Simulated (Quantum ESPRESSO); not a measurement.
# MgCdS2 (invented, alpha-NaFeO2 type): band edges, effective masses and transport

How do electrons and holes move in MgCdS2 (invented, alpha-NaFeO2 type)? Find the band edges, their curvature and the transport coefficients against doping.

Program: Quantum ESPRESSO 7.5. Level of theory: DFT PBEsol, scalar-relativistic, plane waves, GBRV ultrasoft pseudopotentials. Results are calculated unless marked as measured.

## 1. The structure

It takes space group R-3m (No. 166, trigonal). Conventional cell: a = 3.783 Å, b = 3.783 Å, c = 18.533 Å, α = 90.00°, β = 90.00°, γ = 120.00°. Nearest to Mg lie 6 S at 2.68 Å. Nearest to Cd lie 6 S at 2.68 Å. Nearest to S lie 3 Mg at 2.68 Å and 3 Cd at 2.68 Å. Farther neighbours and most contacts between anions are not listed.

## 2. A first look on a coarse mesh

A cheap first run: it tells metal from semiconductor and sets the mesh and the occupations of what follows.

Contents of probe.in:

```
 &control
    calculation='scf',
    prefix='x',
    outdir='./tmp',
    pseudo_dir='./pseudo',
    tprnfor=.true.,
    tstress=.true.,
    verbosity='high',
 /
 &system
    ibrav=0,
    nat=4,
    ntyp=3,
    ecutwfc=45.0,
    ecutrho=270.0,
    occupations='smearing',
    smearing='gaussian',
    degauss=0.01,
 /
 &electrons
    conv_thr=1.0d-07,
    mixing_beta=0.7,
    electron_maxstep=100,
 /
ATOMIC_SPECIES
 Mg     24.3050  Mg.upf
 Cd    112.4140  Cd.upf
 S      32.0600  S.upf
CELL_PARAMETERS angstrom
     1.891510750    1.092064241    6.177648000
    -1.891510750    1.092064241    6.177648000
     0.000000000   -2.184128481    6.177648000
ATOMIC_POSITIONS crystal
 Mg     0.000000000   0.000000000   0.000000000
 Cd     0.500000000   0.500000000   0.500000000
 S      0.250000000   0.250000000   0.250000000
 S      0.750000000   0.750000000   0.750000000
K_POINTS automatic
 6 6 6 0 0 0
```

On the command line:

```bash
$ OMP_NUM_THREADS=1 mpirun -n 4 pw.x -nk 4 -in probe.in > probe.out
```

What it wrote:

```text
Program PWSCF v.7.5

     This program is part of the open-source Quantum ESPRESSO suite
     for quantum simulation of materials; please cite
         "P. Giannozzi et al., J. Phys.:Condens. Matter 21 395502 (2009);
         "P. Giannozzi et al., J. Phys.:Condens. Matter 29 465901 (2017);
         "P. Giannozzi et al., J. Chem. Phys. 152 154105 (2020);
     in publications or presentations arising from this work. More details at

     Message from routine setup:
     using ibrav=0 with symmetry is DISCOURAGED, use correct ibrav instead

     G-vector sticks info
     --------------------
     sticks:   dense  smooth     PW     G-vecs:    dense   smooth      PW
     Sum        1829    1221    385                38953    21031    3809

     Using Slab Decomposition

     bravais-lattice index     =            0
     lattice parameter (alat)  =      12.3822  a.u.
     unit-cell volume          =     516.6876 (a.u.)^3
     number of atoms/cell      =            4
     number of atomic types    =            3
     number of electrons       =        34.00
     number of Kohn-Sham states=           21
     kinetic-energy cutoff     =      45.0000  Ry
     charge density cutoff     =     270.0000  Ry
     scf convergence threshold =      1.0E-07
     mixing beta               =       0.7000
     number of iterations used =            8  plain     mixing
     Exchange-correlation= SLA  PW   PSX  PSC
                           (   1   4  10   8   0   0   0)

     celldm(1)=  12.382214  celldm(2)=   0.000000  celldm(3)=   0.000000
     celldm(4)=   0.000000  celldm(5)=   0.000000  celldm(6)=   0.000000

     crystal axes: (cart. coord. in units of alat)
               a(1) = (   0.288675   0.166667   0.942809 )
               a(2) = (  -0.288675   0.166667   0.942809 )
               a(3) = (   0.000000  -0.333333   0.942809 )

     reciprocal axes: (cart. coord. in units 2 pi/alat)
               b(1) = (  1.732051  1.000000  0.353553 )
               b(2) = ( -1.732051  1.000000  0.353553 )
               b(3) = (  0.000000 -2.000000  0.353553 )

     PseudoPot. # 1 for Mg read from file:
     ./pseudo/Mg.upf
     Pseudo is Ultrasoft, Zval = 10.0
     Using radial grid of  821 points,  7 beta functions with:
                l(1) =   0
                l(2) =   0
                l(3) =   0
                l(4) =   1
                l(5) =   1
                l(6) =   2
                l(7) =   2
     Q(r) pseudized with  8 coefficients,  rinner =    1.200   1.200   1.200
                                                       1.200   1.200

     PseudoPot. # 2 for Cd read from file:
     ./pseudo/Cd.upf
     Pseudo is Ultrasoft + core correction, Zval = 12.0
     Using radial grid of  889 points,  6 beta functions with:
                l(1) =   0
                l(2) =   0
                l(3) =   1
                l(4) =   1
                l(5) =   2
                l(6) =   2
     Q(r) pseudized with  6 coefficients,  rinner =    1.000   1.000   1.000
                                                       1.000   1.000

     PseudoPot. # 3 for S  read from file:
     ./pseudo/S.upf
     Pseudo is Ultrasoft + core correction, Zval =  6.0
     Using radial grid of  907 points,  6 beta functions with:
                l(1) =   0
                l(2) =   0
                l(3) =   1
                l(4) =   1
                l(5) =   2
                l(6) =   2
     Q(r) pseudized with  8 coefficients,  rinner =    1.300   1.300   1.300
                                                       1.300   1.300

     atomic species   valence    mass     pseudopotential
     Mg               10.00    24.30500     Mg( 1.00)
     Cd               12.00   112.41400     Cd( 1.00)
     S                 6.00    32.06000     S ( 1.00)

     12 Sym. Ops., with inversion, found

                                    s                        frac. trans.

      isym =  1     identity

 cryst.   s( 1) = (     1          0          0      )
                  (     0          1          0      )
                  (     0          0          1      )

 cart.    s( 1) = (  1.0000000  0.0000000  0.0000000 )
                  (  0.0000000  1.0000000  0.0000000 )
                  ( -0.0000000  0.0000000  1.0000000 )

      isym =  2     180 deg rotation - cart. axis [1,0,0]

 cryst.   s( 2) = (     0         -1          0      )
                  (    -1          0          0      )
                  (     0          0         -1      )

 cart.    s( 2) = (  1.0000000 -0.0000000 -0.0000000 )
                  (  0.0000000 -1.0000000 -0.0000000 )
                  ( -0.0000000 -0.0000000 -1.0000000 )

      isym =  3     120 deg rotation - cryst. axis [0,0,1]

 cryst.   s( 3) = (     0          1          0      )
                  (     0          0          1      )
                  (     1          0          0      )

 cart.    s( 3) = ( -0.5000000 -0.8660254  0.0000000 )
                  (  0.8660254 -0.5000000  0.0000000 )
                  ( -0.0000000 -0.0000000  1.0000000 )

      isym =  4     120 deg rotation - cryst. axis [0,0,-1]

 cryst.   s( 4) = (     0          0          1      )
                  (     1          0          0      )
                  (     0          1          0      )

 cart.    s( 4) = ( -0.5000000  0.8660254 -0.0000000 )
                  ( -0.8660254 -0.5000000  0.0000000 )
                  (  0.0000000  0.0000000  1.0000000 )

      isym =  5     180 deg rotation - cryst. axis [0,1,0]

 cryst.   s( 5) = (    -1          0          0      )
[...]
cart.    s( 5) = ( -0.5000000 -0.8660254  0.0000000 )
[...]
isym =  6     180 deg rotation - cryst. axis [1,1,0]

 cryst.   s( 6) = (     0          0         -1      )
[...]
cart.    s( 6) = ( -0.5000000  0.8660254 -0.0000000 )
[...]
isym =  7     inversion

 cryst.   s( 7) = (    -1          0          0      )
[...]
cart.    s( 7) = ( -1.0000000 -0.0000000 -0.0000000 )
[...]
isym =  8     inv. 180 deg rotation - cart. axis [1,0,0]

 cryst.   s( 8) = (     0          1          0      )
[...]
cart.    s( 8) = ( -1.0000000  0.0000000  0.0000000 )
[...]
isym =  9     inv. 120 deg rotation - cryst. axis [0,0,1]

 cryst.   s( 9) = (     0         -1          0      )
[...]
cart.    s( 9) = (  0.5000000  0.8660254 -0.0000000 )
[...]
isym = 10     inv. 120 deg rotation - cryst. axis [0,0,-1]

[...]
k =-0.2887 1.1667 0.0589 (  2633 PWs)   bands (ev):

[...]
k =-0.2887 0.8333 0.1179 (  2627 PWs)   bands (ev):

[...]
k = 1.1547 0.6667-0.2946 (  2630 PWs)   bands (ev):

[...]
k = 1.1547 0.3333-0.2357 (  2624 PWs)   bands (ev):

[...]
k = 1.1547-0.0000-0.1768 (  2628 PWs)   bands (ev):

[...]
occupation numbers
[...]
k = 0.8660 0.5000-0.1768 (  2636 PWs)   bands (ev):

[...]
occupation numbers
[...]
k = 0.0000-0.0000 0.3536 (  2647 PWs)   bands (ev):

[...]
occupation numbers
[...]
k = 0.0000 1.6667 0.0589 (  2644 PWs)   bands (ev):

[...]
occupation numbers
[...]
k = 0.0000 1.3333 0.1179 (  2626 PWs)   bands (ev):

[...]
6.8460   9.6450  12.0025  12.6697  13.0282

     occupation numbers
[...]
1.0000   0.0000   0.0000   0.0000   0.0000

          k = 1.4434 0.8333-0.2357 (  2646 PWs)   bands (ev):

[...]
7.1119  11.2676  12.0539  13.2472  14.0451

     occupation numbers
[...]
1.0000   0.0000   0.0000   0.0000   0.0000

          k = 1.4434 0.5000-0.1768 (  2628 PWs)   bands (ev):

   -67.6381 -34.5939 -34.5921 -34.5908  -4.6765  -4.6588  -0.4035  -0.3992
    -0.2388  -0.1776  -0.1075   3.1400   4.0185   5.4503   5.4603   6.0597
     6.4406  10.7064  11.7508  13.3550  13.4003

     occupation numbers
     1.0000   1.0000   1.0000   1.0000   1.0000   1.0000   1.0000   1.0000
     1.0000   1.0000   1.0000   1.0000   1.0000   1.0000   1.0000   1.0000
     1.0000   0.0000   0.0000   0.0000   0.0000

          k = 0.0000 0.0000-0.5303 (  2658 PWs)   bands (ev):

   -67.6381 -34.5943 -34.5902 -34.5902  -5.1673  -4.9853  -0.4777  -0.4777
    -0.3782  -0.1539  -0.1539   3.9178   4.0955   6.4404   6.4404   7.1655
     7.1655  11.0711  11.1803  14.2239  14.2241

     occupation numbers
     1.0000   1.0000   1.0000   1.0000   1.0000   1.0000   1.0000   1.0000
     1.0000   1.0000   1.0000   1.0000   1.0000   1.0000   1.0000   1.0000
     1.0000   0.0000   0.0000   0.0000   0.0000

     the Fermi energy is     7.7871 ev

!    total energy              =    -287.91121127 Ry
     estimated scf accuracy    <       0.00000004 Ry
     smearing contrib. (-TS)   =      -0.00000000 Ry
     internal energy E=F+TS    =    -287.91121127 Ry

     The total energy is F=E-TS. E is the sum of the following terms:
     one-electron contribution =    -121.57827507 Ry
     hartree contribution      =      77.40637281 Ry
     xc contribution           =     -72.53997451 Ry
     ewald contribution        =    -171.19933450 Ry

     convergence has been achieved in   8 iterations

     negative rho (up, down):  2.172E-02 0.000E+00

     Forces acting on atoms (cartesian axes, Ry/au):

     atom    1 type  1   force =    -0.00000000    0.00000000   -0.00000000
     atom    2 type  2   force =     0.00000000   -0.00000000    0.00000000
     atom    3 type  3   force =     0.00000000   -0.00000000    0.02250255
     atom    4 type  3   force =     0.00000000    0.00000000   -0.02250255
     The non-local contrib.  to forces
     atom    1 type  1   force =    -0.00000000   -0.00000000    0.00000000
     atom    2 type  2   force =     0.00000000   -0.00000000   -0.00000000
     atom    3 type  3   force =     0.00000000    0.00000000   -0.00996865
     atom    4 type  3   force =    -0.00000000   -0.00000000    0.00996865
     The ionic contribution  to forces
     atom    1 type  1   force =    -0.00000000    0.00000000   -0.00000000
     atom    2 type  2   force =     0.00000000    0.00000000    0.00000000
     atom    3 type  3   force =     0.00000000   -0.00000000    1.26058115
     atom    4 type  3   force =     0.00000000    0.00000000   -1.26058115
     The local contribution  to forces
     atom    1 type  1   force =     0.00000000    0.00000000   -0.00000000
     atom    2 type  2   force =    -0.00000000   -0.00000000   -0.00000000
     atom    3 type  3   force =    -0.00000000   -0.00000000   -1.22899245
     atom    4 type  3   force =     0.00000000    0.00000000    1.22899245
     The core correction contribution to forces
[...]
The Hubbard contrib.    to forces
     atom    1 type  1   force =     0.00000000    0.00000000    0.00000000
     atom    2 type  2   force =     0.00000000    0.00000000    0.00000000
     atom    3 type  3   force =     0.00000000    0.00000000    0.00000000
     atom    4 type  3   force =     0.00000000    0.00000000    0.00000000
     The SCF correction term to forces
     atom    1 type  1   force =    -0.00000000    0.00000000    0.00000000
     atom    2 type  2   force =    -0.00000000   -0.00000000    0.00000000
     atom    3 type  3   force =    -0.00000000    0.00000000    0.00015227
     atom    4 type  3   force =     0.00000000   -0.00000000   -0.00015227

     Total force =     0.031823     Total SCF correction =     0.000215

     Computing stress (Cartesian axis) and pressure

     negative rho (up, down):  2.172E-02 0.000E+00
          total   stress  (Ry/bohr**3)                   (kbar)     P=      -15.16
  -0.00009439   0.00000000   0.00000000          -13.89        0.00        0.00
   0.00000000  -0.00009439   0.00000000            0.00      -13.89        0.00
   0.00000000   0.00000000  -0.00012029            0.00        0.00      -17.70

     kinetic stress (kbar)  11260.66      0.00      0.00
                                0.00  11260.66     -0.00
                               -0.00     -0.00  11256.73

     local   stress (kbar)   -806.07     -0.00      0.00
                               -0.00   -806.07     -0.00
                                0.00     -0.00   -330.15

     nonloc. stress (kbar)   2789.31      0.00      0.00
                               -0.00   2789.31     -0.00
                                0.00     -0.00   2788.15

     hartree stress (kbar)   7406.38     -0.00     -0.00
                               -0.00   7406.38      0.00
                               -0.00      0.00   7225.44

     exc-cor stress (kbar)   4707.42     -0.00     -0.00
                               -0.00   4707.42      0.00
                               -0.00      0.00   4707.42

     corecor stress (kbar)  -9222.19      0.00      0.00
                                0.00  -9222.19     -0.00
                                0.00     -0.00  -9222.27

     ewald   stress (kbar) -16149.39      0.00      0.00
                                0.00 -16149.39     -0.00
                                0.00     -0.00 -16443.03

     hubbard stress (kbar)      0.00      0.00      0.00
                                0.00      0.00      0.00
                                0.00      0.00      0.00

     DFT-D   stress (kbar)      0.00      0.00      0.00
[...]
XDM     stress (kbar)      0.00      0.00      0.00
[...]
dft-nl  stress (kbar)      0.00      0.00      0.00
                                0.00      0.00      0.00
                                0.00      0.00      0.00

     TS-vdW  stress (kbar)      0.00      0.00      0.00
                                0.00      0.00      0.00
                                0.00      0.00      0.00

     MDB     stress (kbar)      0.00      0.00      0.00
                                0.00      0.00      0.00
                                0.00      0.00      0.00

     3D-RISM stress (kbar)      0.00      0.00      0.00
                                0.00      0.00      0.00
                                0.00      0.00      0.00

     Writing all to output data dir ./tmp/x.save/ :
     XML data file, charge density, pseudopotentials, collected wavefunctions

   JOB DONE.
```

The job ended after 29 s (4 MPI ranks of Arm Neoverse V1, shared host; peak memory 0.14 GiB).

Numbers from this step:

```yaml
free_energy: -3917.2316 eV
energy_per_atom: -979.3079 eV
volume_per_atom: 19.14 Å³
pressure: -1.516 GPa
gap_on_the_ground_state_mesh: 1.303 eV
```

Force by atom:

```tsv
atom	x (eV/Å)	y (eV/Å)	z (eV/Å)	size
Mg1	0.000	0.000	0.000	0.000
Cd2	0.000	0.000	0.000	0.000
S3	0.000	0.000	0.579	0.579
S4	0.000	0.000	-0.579	0.579
```

The cell starts stretched (-1.5 GPa), and the mesh shows a gap of 1.30 eV.

[end of part 1 of 6]

[Launcher and loader lines and one remark on files are left out of these logs.]

[Logs are printed without paths, hosts, clocks, repeated set-up lines and the standing remarks that a program may print on its own settings, such as how far it seeks lower states.]

[Hosts, paths, dates, database ids (printed as entryN), source tags and the programs' standing remarks are cut or masked in the printed files.]
